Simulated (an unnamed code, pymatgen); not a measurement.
**Powder pattern of CdFe2Bi2**

Space group I4/mmm (no. 139), a = 3.4844 Å, c = 18.9711 Å.

```csv
site,atom,x,y,z
4e,Bi,1/2,1/2,0.1348
2a,Cd,0,0,0
4d,Fe,1/2,0,1/4
```

A made-up structure: cell and coordinates come from a PBE relaxation of a made-up starting structure.

Q: Which lines appear with Cu Kα (mean) X-rays, λ = 1.54184 Å between 5° and 80°, and how strong are they (lines of intensity 0.5 or more; no thermal factor)?

```tsv
2θ (°)	d (Å)	I	hkl
9.324	9.4855	5.5	002
18.709	4.7428	8.7	004
26.000	3.4271	15.8	101
28.224	3.1618	2.7	006
29.264	3.0518	100.0	103
34.962	2.5664	28.3	105
36.467	2.4639	22.9	110
37.722	2.3847	8.2	112
37.942	2.3714	21.7	008
41.292	2.1864	31.7	114
42.246	2.1393	13.7	107
46.741	1.9435	19.3	116
47.954	1.8971	1.8	0 0 10
52.526	1.7422	19.8	200
53.642	1.7086	12.2	118
56.251	1.6354	2.6	204
59.523	1.5531	3.7	211
59.836	1.5457	18.1	1 0 11
60.692	1.5259	1.4	206
61.264	1.5130	25.2	213
64.664	1.4415	9.5	215
66.608	1.4040	16.4	208
69.349	1.3551	1.1	0 0 14
69.594	1.3509	6.8	217
70.815	1.3306	3.9	1 1 12
73.851	1.2832	2.0	2 0 10
77.479	1.2319	6.3	220
```

The strongest lines are 103 at 29.26°, 114 at 41.29° and 105 at 34.96°. These are simulated lines (pymatgen; kinematic powder X-ray diffraction, neutral independent atoms without anomalous dispersion, Lorentz-polarisation factor of an unpolarised beam without monochromator).

Intensity goes as |F|² × multiplicity × Lorentz-polarisation factor, with F = Σ f exp(−B s²) × Σ exp 2πi(hx + ky + lz) over the elements, s = sin θ/λ (f in electrons):

| hkl | s (Å⁻¹) | Bi: f·T × phase sum | Cd: f·T × phase sum | Fe: f·T × phase sum | abs F | m | LP | I |
| --- | --- | --- | --- | --- | --- | --- | --- | --- |
| 103 | 0.164 | 73.22 × (3.30) | 41.11 × (2.00) | 21.34 × (0.00) | 323.7 | 8 | 28.5 | 100.0 |
| 006 | 0.158 | 73.70 × (1.44) | 41.45 × (2.00) | 21.55 × (-4.00) | 102.7 | 2 | 30.8 | 2.7 |
| 008 | 0.211 | 69.35 × (3.53) | 38.31 × (2.00) | 19.68 × (4.00) | 400.1 | 2 | 16.2 | 21.7 |

For 103, |F| is 70 % of what all atoms in phase would give; for 006 it is 22 %.

Predict the lines for Fe Kα (mean) X-rays, λ = 1.93735 Å, 5° to 75° (lines of intensity 1 or more), with isotropic B of 0.58 Å² (Bi), 0.5 Å² (Cd) and 0.92 Å² (Fe).

| 2θ (°) | d (Å) | I | hkl |
| --- | --- | --- | --- |
| 11.723 | 9.4855 | 5.9 | 002 |
| 23.570 | 4.7428 | 9.2 | 004 |
| 32.837 | 3.4271 | 16.1 | 101 |
| 35.681 | 3.1618 | 2.8 | 006 |
| 37.013 | 3.0518 | 100.0 | 103 |
| 44.351 | 2.5664 | 27.5 | 105 |
| 46.302 | 2.4639 | 22.1 | 110 |
| 47.933 | 2.3847 | 7.7 | 112 |
| 48.219 | 2.3714 | 20.6 | 008 |
| 52.596 | 2.1864 | 29.2 | 114 |
| 53.848 | 2.1393 | 12.7 | 107 |
| 59.792 | 1.9435 | 17.3 | 116 |
| 61.409 | 1.8971 | 1.6 | 0 0 10 |
| 67.560 | 1.7422 | 17.5 | 200 |
| 69.075 | 1.7086 | 11.1 | 118 |
| 72.645 | 1.6354 | 2.4 | 204 |

The strongest lines are 103 at 37.01°, 114 at 52.60° and 105 at 44.35°. Calculated with pymatgen: kinematic powder X-ray diffraction, neutral independent atoms without anomalous dispersion, Lorentz-polarisation factor of an unpolarised beam without monochromator.

Intensity goes as |F|² × multiplicity × Lorentz-polarisation factor, with F = Σ f exp(−B s²) × Σ exp 2πi(hx + ky + lz) over the elements, s = sin θ/λ (f in electrons):

| hkl | s (Å⁻¹) | Bi: f·T × phase sum | Cd: f·T × phase sum | Fe: f·T × phase sum | abs F | m | LP | I |
| --- | --- | --- | --- | --- | --- | --- | --- | --- |
| 103 | 0.164 | 72.09 × (3.30) | 40.56 × (2.00) | 20.82 × (0.00) | 318.9 | 8 | 17.1 | 100.0 |
| 004 | 0.105 | 77.51 × (-3.88) | 44.25 × (2.00) | 23.24 × (4.00) | 119.3 | 2 | 45.1 | 9.2 |
| 110 | 0.203 | 68.34 × (4.00) | 37.99 × (2.00) | 19.22 × (-4.00) | 272.5 | 4 | 10.4 | 22.1 |

For 103, |F| is 70 % of what all atoms in phase would give; for 004 it is 24 %.

Wall times of the underlying runs (CdFe2Bi2), all on 4 threads of Arm Neoverse V2, shared host:

| program | run | level | atoms | k-mesh | cutoff | runs | wall time |
| --- | --- | --- | --- | --- | --- | --- | --- |
| pymatgen | X-ray powder pattern | – | – | – | – | 2 | 1.2 s each |
| unnamed code | cell relaxation | PBE, spin-polarised | 5 | 7×7×7 | 420 eV | 1 | 4.1 min |

[Logs are printed without paths, hosts, clocks, repeated set-up lines and the standing remarks that a program may print on its own settings, such as how far it seeks lower states.]

[A formula made up here can match a known compound.]
